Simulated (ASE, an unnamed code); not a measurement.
# How settings change the result for 1/2<111> screw dislocation dipole in Li (180 atoms)

One fixed geometry of 1/2<111> screw dislocation dipole in Li (180 atoms) is solved on a ladder of settings.

Program: the unnamed code. Level of theory: Kohn-Sham DFT, PBE, PAW (set soft_2), localised support functions (medium). Results are calculated unless marked as measured.

This is a report of a sequence of runs, with most program output left out.

In doubt: too few empty bands were carried, so the values of those runs are not to be relied on.

**1. Set-up**

The cell holds 180 atoms: 180 Li. Cell: a = 51.586 Å, b = 24.866 Å, c = 3.040 Å, α = 93.5°, β = 90.0°, γ = 90.0°. It derives from Li (bcc). Bcc Li (a = 3.51 Å), x, y, z along [11-2], [-110], [111], 6 x 5 x 1 period; two opposite 1/2<111> screw dislocations along z, half a cell apart on one glide plane, laid by the isotropic elastic field summed over images, cell tilted by half the Burgers vector; not relaxed, displaced by a Gaussian of 0.02 Å.

Limits known from the start: The cell is under 6 Å thick along one periodic direction, so every atom has periodic images of itself close by, which move with it. The host structure and its lattice constant were typed by rule, without a check against the phase diagram.

**2. Support functions medium**

This cell is solved in support functions at the level medium, which serves as the reference here; no plane-wave run stands beside it.

The input, input.yaml:

```yaml
crystal:
  lattice:
    - [51.58625, 0.0, 0.0]
    - [0.0, 24.81945, -1.51985]
    - [0.0, 0.0, 3.03975]
  atoms:
    - { symbol: Li, position: [0.9173, 0.09951, 0.16656] }
    - { symbol: Li, position: [0.97181, 0.1007, 0.49026] }
    - { symbol: Li, position: [0.83401, 0.99939, 0.16868] }
    - { symbol: Li, position: [0.88879, 0.00118, 0.48501] }
    - { symbol: Li, position: [0.94432, 0.99969, 0.83824] }
    - { symbol: Li, position: [0.91624, 0.29986, 0.16492] }
    - { symbol: Li, position: [0.97224, 0.30047, 0.49886] }
    - { symbol: Li, position: [0.83378, 0.20073, 0.18673] }
    - { symbol: Li, position: [0.88924, 0.19945, 0.50656] }
    - { symbol: Li, position: [0.94408, 0.19978, 0.84307] }
    - { symbol: Li, position: [0.74973, 0.09968, 0.19623] }
    - { symbol: Li, position: [0.80523, 0.09946, 0.51623] }
    - { symbol: Li, position: [0.86068, 0.10019, 0.85142] }
    - { symbol: Li, position: [0.66695, 0.99985, 0.18157] }
    - { symbol: Li, position: [0.72193, 0.00136, 0.51299] }
    - { symbol: Li, position: [0.77753, 0.00015, 0.85203] }
    - { symbol: Li, position: [0.91671, 0.5005, 0.15892] }
    - { symbol: Li, position: [0.97209, 0.49908, 0.48654] }
    - { symbol: Li, position: [0.83325, 0.40047, 0.17426] }
    - { symbol: Li, position: [0.88925, 0.40023, 0.50436] }
    - { symbol: Li, position: [0.94415, 0.40101, 0.83516] }
    - { symbol: Li, position: [0.74988, 0.30039, 0.22223] }
    - { symbol: Li, position: [0.80599, 0.30122, 0.53685] }
    - { symbol: Li, position: [0.86057, 0.29884, 0.8378] }
    - { symbol: Li, position: [0.66673, 0.20071, 0.29929] }
    - { symbol: Li, position: [0.72144, 0.19975, 0.58058] }
    - { symbol: Li, position: [0.77787, 0.20061, 0.86892] }
    - { symbol: Li, position: [0.58326, 0.10015, 0.28123] }
    - { symbol: Li, position: [0.63897, 0.1001, 0.58441] }
    - { symbol: Li, position: [0.69459, 0.1001, 0.90101] }
    - { symbol: Li, position: [0.50046, 0.00015, 0.20325] }
    - { symbol: Li, position: [0.55531, 0.00034, 0.53607] }
    [... 142 atom lines left out ...]
    - { symbol: Li, position: [0.19449, 0.90142, 0.80661] }
    - { symbol: Li, position: [0.00028, 0.80105, 0.14341] }
    - { symbol: Li, position: [0.0558, 0.80114, 0.48113] }
    - { symbol: Li, position: [0.1108, 0.7998, 0.78702] }
    - { symbol: Li, position: [0.02767, 0.69968, 0.80771] }
    - { symbol: Li, position: [0.02764, 0.89856, 0.82239] }
kpoints:
  mp_grid: { grid: [1, 1, 7] }
hamiltonian:
  xc: pbe
scf:
  occupations: { method: fermi_dirac, width: 0.1 }
  eigensolver: { kind: { support_functions: { accuracy: medium } } }
  max_iter: 150
output:
  forces: true
  stress: true
  write_density: true
  write_potential: true
  volumetric_format: npy
```

Launch:

```sh
$ dft run input.yaml --threads 4 --pin off --max-ram 8192MiB --backend cpu --events-out ev --progress --plain --runs-dir out
```

The job ended after 1.9 min (4 threads of Intel Xeon 6975P-C (Granite Rapids), shared host; peak memory 4 GiB; 7.4 min of CPU time).

The program notes that the band table was not solved further than the SCF left it, too few empty bands were carried and it switched symmetry off.

Read from the output:

```
free energy                             : -36844.4867 eV
free energy per atom                    : -204.6916 eV/atom
SCF cycles                              : 9
pressure                                : -0.8113 GPa
r.m.s. force component                  : 0.02668 eV/Å
longest force                           : 0.1516 eV/Å
Fermi energy                            : 0.8166 eV
levels partly filled by over 2 per cent : 127
```

The r.m.s. force component of 0.027 eV/Å and the pressure of -0.81 GPa set the scale for the differences below.

**3. Support functions high**

The support functions are set to the level high, against medium in the reference.

This step: Kohn-Sham DFT, PBE, PAW (set soft_2), localised support functions (high) (unnamed code).

input.yaml, the sections that differ from step 2:

```yaml
scf:
  occupations: { method: fermi_dirac, width: 0.1 }
  eigensolver: { kind: { support_functions: { accuracy: high } } }
  max_iter: 150
output:
  forces: true
  stress: true
# crystal, kpoints, hamiltonian: as in step 2
```

Wall time 0.78 s (4 threads); peak memory 0.52 GiB.

The run ended with an error.

The program's message: “Error: memory limit exceeded: the `scf loop` phase needs 8.65 GiB against the run's memory maximum of 8.00 GiB; largest carriers: support functions 7.09 GiB, density mixer 0.54 GiB, unmodelled-tail al …”

The refusal is over memory: the job needs 8.65 GiB where 8.00 GiB were allowed.

**4. Support functions high**

After the refusal for memory the run is tried again with basis.xc_grid typed, in the hope of saving memory. Against the reference, the exchange-correlation grid changes.

input.yaml: that of step 3 with these lines changed.

```diff
@@ -18 +18,3 @@
   stress: true
+basis:
+  xc_grid: 1
```

Wall time 0.78 s (4 threads); peak memory 0.52 GiB.

The run ended with an error.

The program's message: “Error: memory limit exceeded: the `scf loop` phase needs 8.74 GiB against the run's memory maximum of 8.00 GiB; largest carriers: support functions 7.09 GiB, density mixer 0.54 GiB, iteration grids 0. …”

The refusal is over memory: the job needs 8.74 GiB where 8.00 GiB were allowed.

**5. R2SCAN+rVV10**

The model changes to r2SCAN+rVV10: the semilocal functional is swapped along with the treatment of dispersion, so the differences belong to both.

This step: Kohn-Sham DFT, r2SCAN+rVV10, PAW (set soft_2), localised support functions (medium) (unnamed code).

input.yaml, the sections that differ from step 4:

```yaml
hamiltonian:
  xc: r2scan
  dispersion: rvv10
scf:
  occupations: { method: fermi_dirac, width: 0.1 }
  eigensolver: { kind: { support_functions: { accuracy: medium } } }
  max_iter: 150
# crystal, kpoints, output: as in step 4
# basis: removed
```

Elapsed: 0.73 s, on 4 threads; peak memory 0.57 GiB.

The run ended with an error.

The program's message: “Error: memory limit exceeded: the `scf loop` phase needs 9.29 GiB against the run's memory maximum of 8.00 GiB; largest carriers: support functions 5.41 GiB, density mixer 1.15 GiB, nonlocal-correlati …”

The refusal is over memory: the job needs 9.29 GiB where 8.00 GiB were allowed.

**6. R2SCAN+rVV10**

After the refusal for memory the run is tried again with basis.xc_grid typed, in the hope of saving memory. Against the reference, the functional becomes r2SCAN, the dispersion term changes and the exchange-correlation grid changes.

input.yaml: that of step 5 with these lines changed.

```diff
@@ -19 +19,3 @@
   stress: true
+basis:
+  xc_grid: 2
```

It took 0.72 s on 4 threads; peak memory 0.58 GiB.

The run ended with an error.

The program's message: “Error: memory limit exceeded: the `scf loop` phase needs 9.22 GiB against the run's memory maximum of 8.00 GiB; largest carriers: support functions 5.41 GiB, density mixer 1.15 GiB, nonlocal-correlati …”

The refusal is over memory: the job needs 9.22 GiB where 8.00 GiB were allowed.

**7. Functional r2SCAN**

The meta-GGA r2SCAN uses the kinetic energy density as well as the density and its gradient.

This step: Kohn-Sham DFT, r2SCAN, PAW (set soft_2), localised support functions (medium) (unnamed code).

input.yaml: that of step 6 with these lines changed.

```diff
@@ -11,3 +11,2 @@
   xc: r2scan
-  dispersion: rvv10
 scf:
@@ -19,3 +18 @@
   stress: true
-basis:
-  xc_grid: 2
```

Wall time 4.5 min (4 threads); peak memory 6.8 GiB; 18 min of CPU time.

Forces differ from the reference by 3.8 meV/Å r.m.s.; the pressure by +0.46 GPa. It took 4.5 min and 9 cycles; the reference's time can't be set against it, since the two runs asked for unlike analyses.

The run ends at a pressure of -0.35 GPa, with forces up to 0.16 eV/Å.

**8. Norm-conserving potentials**

Another set of potentials is tried, to see how much of the result hangs on them.

This step: Kohn-Sham DFT, PBE, norm-conserving pseudopotentials, localised support functions (medium) (unnamed code).

input.yaml: that of step 7 with these lines changed.

```diff
@@ -10,3 +10,4 @@
 hamiltonian:
-  xc: r2scan
+  xc: pbe
+  pseudopotentials: { kind: nc }
 scf:
```

The job ended after 1.1 s (4 threads; peak memory 0.88 GiB).

The run ended with an error.

The program's message: “Error: memory limit exceeded: the `scf loop` phase needs 16.14 GiB against the run's memory maximum of 8.00 GiB; largest carriers: support functions 12.50 GiB, density mixer 1.60 GiB, iteration grids …”

The refusal is over memory: the job needs 16.14 GiB where 8.00 GiB were allowed.

**9. Norm-conserving potentials**

After the refusal for memory the run is tried again with basis.xc_grid typed, in the hope of saving memory. Against the reference, the potentials change and the exchange-correlation grid changes.

input.yaml: that of step 8 with these lines changed.

```diff
@@ -19 +19,3 @@
   stress: true
+basis:
+  xc_grid: 1
```

Run time: 1.1 s. Hardware: 4 threads; peak memory 0.89 GiB.

The run ended with an error.

The program's message: “Error: memory limit exceeded: the `scf loop` phase needs 16.43 GiB against the run's memory maximum of 8.00 GiB; largest carriers: support functions 12.50 GiB, density mixer 1.60 GiB, iteration grids …”

The refusal is over memory: the job needs 16.43 GiB where 8.00 GiB were allowed.

Runs without a result: support functions high (refused); support functions high (refused); r2SCAN+rVV10 (refused); r2SCAN+rVV10 (refused); norm-conserving potentials (refused); norm-conserving potentials (refused).

**10. What each setting buys**

Each row is set against the support-function reference (Kohn-Sham DFT, PBE, PAW (set soft_2), localised support functions (medium); r.m.s. force component 0.0267 eV/Å). Times are for 4 threads of Intel Xeon 6975P-C (Granite Rapids), shared host. The reference's time includes grids, which some other runs skip.

```
              run  Δ force, r.m.s. (meV/Å)  Δ pressure (GPa)  cycles     time  host memory (GiB)
        reference                        -                 -       9  1.9 min                4.0
functional r2SCAN                     3.79             0.457       9  4.5 min                6.8
```

**11. What the reference run shows**

The comparisons rest on this run, so its electronic structure is set out here.

Length of the force by element:

| element | coordination | atoms | mean length of the force (eV/Å) | spread | least | most |
| --- | --- | --- | --- | --- | --- | --- |
| Li | all | 180 | 0.0398 | 0.0234 | 0.0057 | 0.152 |

The levels nearest the highest filled one (over half full), pooled over k-points and spins:

```
level less the highest filled one (eV)  occupation
                               -0.0465        1.25
                               -0.0358        1.20
                               -0.0314        1.17
                                -0.027        1.15
                               -0.0142        1.09
                                     0        1.02
                                0.0089       0.974
                                0.0123       0.957
                                0.0125       0.956
                                0.0314       0.862
                                0.0489       0.778
                                0.0544       0.752
```

Electrostatic potential energy in the ab plane at fractional z = 0.142, with atoms of Li within 0.2 Å of it. With pseudopotentials it is smooth inside the atoms' cores, unlike the true potential.

Ten even steps from '0' (-18 eV) to '9' (3 eV), each cell a mean:
```
58999999999998889999753479999999999998899998
99999999865579999999999999999999755689999999
99889999720048999888999998899998400279998888
99999999998999999999999999999999988999999999
37998755789999999999721278998657899999999997
89999888899999999999876789999888999999999998
99999999986789998655899999999999866789998668
99999999876689997412689999999999854689987457
99999877899999999999999999998878899999999999
89997200279998889999988899985000689999999998
99999877899999999999999999998778999999999999
98778999999999997322689987778999999999984225
98778999999999998544799998788999999999985336
99999877899998778999999999998878999986678999
99998634789983126899999999997546899851037999
99888999999999999999999999889999999999899999
83002799998899999888999861015899988899999999
97557899999999999999999986568999999999999999
89999999999985447999988899999999999974468998
89999999999973226899877789999999999863358998
98889999998899999999999998889999988899999999
86226899851268999999999974258998610489999999
98889999988889999999999998899999988899999999
48999999999998778999732268999999999988889998
```
Columns run along a (16.0 Å, from fractional 0.34 to 0.66 of the cell; values clipped at the 3rd and 97th percentile), rows up along b (24.9 Å). Atoms in or near the plane, at fractional coordinates: Li at (0.50, 0.00), Li at (0.64, 0.50), Li at (0.53, 0.30), Li at (0.56, 0.60), Li at (0.36, 0.30), Li at (0.58, 0.90), Li at (0.39, 0.60), Li at (0.42, 0.90).

Valence density in the ab plane at fractional z = 0.142, with atoms of Li within 0.2 Å of it. It is the smooth field of the valence electrons, not physical close to the nuclei.

Ten steps, logarithmic in the rise over the least value, from '0' (0.0 e/Å³) to '9' (4.2 e/Å³), each cell a mean:
```
30000000000000000000047500000000000000000000
00000000025510000000000000000000045200000000
00000000069930000000000000000000389600000000
00000000000000000000000000000000000000000000
40000022000000000000057500000120000000000000
00000000000000000000012100000000000000000000
00000000001100000243000000000000012000000220
00000000001100000475100000000000023100001330
00000011000000000000000000000010000000000000
00000599500000000000000000003897100000000000
00000000000000000000000000000010000000000000
00010000000000000586100000000000000000004883
00000000000000000365000000000000000000003772
00000000000000110000000000000000000002200000
00000033000003751000000000000121000027740000
00000000000000000000000000000000000000000000
04996000000000000000000017982000000000000000
01452000000000000000000003530000000000000000
00000000000003651000000000000000000014520000
00000000000005872000000000000000000015630000
00000000000000000000000000000000000000000000
01441000025410000000000002420000156300000000
00000000000000000000000000000000000000000000
40000000000000000000068710000000000000000000
```
Columns run along a (16.0 Å, from fractional 0.34 to 0.66 of the cell), rows up along b (24.9 Å). Atoms in or near the plane, at fractional coordinates: Li at (0.50, 0.00), Li at (0.64, 0.50), Li at (0.53, 0.30), Li at (0.56, 0.60), Li at (0.36, 0.30), Li at (0.58, 0.90), Li at (0.39, 0.60), Li at (0.42, 0.90).

**12. Local order**

Bonds and neighbours are counted at the geometry of the runs.

Density 0.533 g/cm³, 21.62 Å³ an atom.

Pair distribution function in bins of 0.1 Å:

```
r (Å)  total
 2.75   0.00
 2.85   0.09
 2.95   2.68
 3.05  10.50
 3.15   1.59
 3.25   0.20
 3.35   0.76
 3.45   3.02
 3.55   3.13
 3.65   1.11
 3.75   0.12
 3.85   0.04
 3.95   0.02
 4.05   0.02
 4.15   0.00
 4.25   0.01
 4.35   0.02
 4.45   0.02
 4.55   0.00
 4.65   0.09
 4.75   0.30
 4.85   1.09
 4.95   4.57
 5.05   1.71
 5.15   0.45
 5.25   0.15
 5.35   0.05
 5.45   0.10
 5.55   0.26
 5.65   1.41
 5.75   3.57
 5.85   3.77
 5.95   2.88
 6.05   2.39
 6.15   0.89
 6.25   0.41
 6.35   0.05
 6.45   0.06
 6.55   0.08
 6.65   0.03
 6.75   0.15
 6.85   0.43
 6.95   0.37
 7.05   0.50
```

The surroundings of Li131, which bears the longest force, nearest first, numbered as they follow in the input and with coordinates relative to it.

```
 atom      x      y      z  distance (Å)      Fx      Fy  Fz (eV/Å)
Li131   0.00   0.00   0.00          0.00   0.045  -0.144     -0.016
Li154  -1.42   2.44   0.17          2.83  -0.084   0.077      0.007
Li155   1.48   2.46   0.42          2.90   0.042   0.037      0.025
Li135  -1.40  -2.49   1.00          3.03   0.016  -0.061      0.019
Li136   1.46  -2.56  -0.71          3.03  -0.023   0.006     -0.006
Li131   0.00   0.00  -3.04          3.04   0.045  -0.144     -0.016
Li131   0.00   0.00   3.04          3.04   0.045  -0.144     -0.016
Li158  -2.84  -0.04  -1.34          3.14   0.016   0.026     -0.009
Li132   2.90  -0.06  -1.28          3.18  -0.065   0.022     -0.002
Li158  -2.84  -0.04   1.70          3.31   0.016   0.026     -0.009
Li132   2.90  -0.06   1.76          3.39  -0.065   0.022     -0.002
Li135  -1.40  -2.49  -2.04          3.51   0.016  -0.061      0.019
Li136   1.46  -2.56   2.33          3.76  -0.023   0.006     -0.006
```

**13. Summary of results**

| Item | Value |
| --- | --- |
| free energy per atom | -204.6916 eV/atom |
| density | 0.533 g/cm³ |
| pressure | -0.8113 GPa |
| r.m.s. force component | 0.02668 eV/Å |
| wall time of the 2 DFT runs | 6.4 min |

127 levels are partly filled, by over 2 % (on the run's k-points), as in a metal.

What to keep in mind: The program warns of too few empty bands.

[Logs are printed without paths, hosts, clocks, repeated set-up lines and the standing remarks that a program may print on its own settings, such as how far it seeks lower states.]

[Hosts, paths, dates, database ids (printed as entryN), source tags and the programs' standing remarks are cut or masked in the printed files.]
